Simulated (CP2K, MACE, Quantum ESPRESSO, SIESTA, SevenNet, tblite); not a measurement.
# Counterpoise by hand: twisted h-AlN/h-SiC alternating trilayer, 38.21° (42 atoms), CP2K double zeta, PBE+D3(BJ)

The cell holds 42 atoms (14 Al, 14 N, 7 Si and 7 C). Recipe: h-AlN (a = 3.13 Å) under h-SiC (a = 3.1 Å), alternating trilayer, commensurate cell of 7 unit cells a layer, twist 38.21 deg, both strained to the mean lattice constant; facing planes 3.16, 3.19 Å apart; 14 Å of vacuum; layers as built, displaced by a Gaussian of 0.01 Å.

Calculated with CP2K 2026.2: PBE+D3(BJ); DZVP-MOLOPT-SR, GTH-PBE potentials, 600 Ry; k-points Γ. All runs use one cell and frozen positions; the face is 58.82 Å².

```
                                              run  free energy (eV)
                                       whole cell         -6442.964
                                 lower part alone         -4138.142
                                 upper part alone         -2303.617
lower part, with the upper part's basis functions         -4138.229
upper part, with the lower part's basis functions         -2303.667
```

**Question.** Find the interaction energy per area with and without counterpoise, and the basis set superposition error of each part.

**Working.**

Uncorrected: -6442.964 − (-4138.142) − (-2303.617) = -1.205 eV, or -20.5 meV/Å².

The added functions change the lower part by -4138.229 − (-4138.142) = -0.087 eV and the upper part by -2303.667 − (-2303.617) = -0.050 eV, both downwards, as a larger basis should.

Counterpoise: -6442.964 − (-4138.229) − (-2303.667) = -1.068 eV, or -18.2 meV/Å².

A plane-wave run of the same three cells (Quantum ESPRESSO, PBE+D3(BJ); plane waves, SSSP efficiency, 60/480 Ry; k-points Γ), whose basis doesn't follow the atoms, gives -1.160 eV, or -19.7 meV/Å². The uncorrected value lies 0.8 meV/Å² from it and the corrected one 1.6, on the other side.

Limits: the two programs also differ in potentials, and the geometry isn't a DFT minimum.

Measured cost of this study's runs, whether or not they are used above (PBE+D3(BJ), k-mesh 1×1×1), on shared hosts:

| program | run | formula | atoms | basis | hardware | runs | wall time |
| --- | --- | --- | --- | --- | --- | --- | --- |
| Quantum ESPRESSO's pw.x | SCF | Al2SiCN2 | 42 | – | 2 MPI ranks of Arm Neoverse V1 | 1 | 4.9 min |
| Quantum ESPRESSO's pw.x | SCF | AlSiCN | 28 | – | 2 MPI ranks of Arm Neoverse V1 | 1 | 3.8 min |
| Quantum ESPRESSO's pw.x | SCF | AlN | 14 | – | 2 MPI ranks of Arm Neoverse V1 | 1 | 2.4 min |

[Logs are printed without paths, hosts, clocks, repeated set-up lines and the standing remarks that a program may print on its own settings, such as how far it seeks lower states.]

[Hosts, paths, dates, database ids (printed as entryN), source tags and the programs' standing remarks are cut or masked in the printed files.]

[This study's Quantum ESPRESSO runs used version 7.5.]
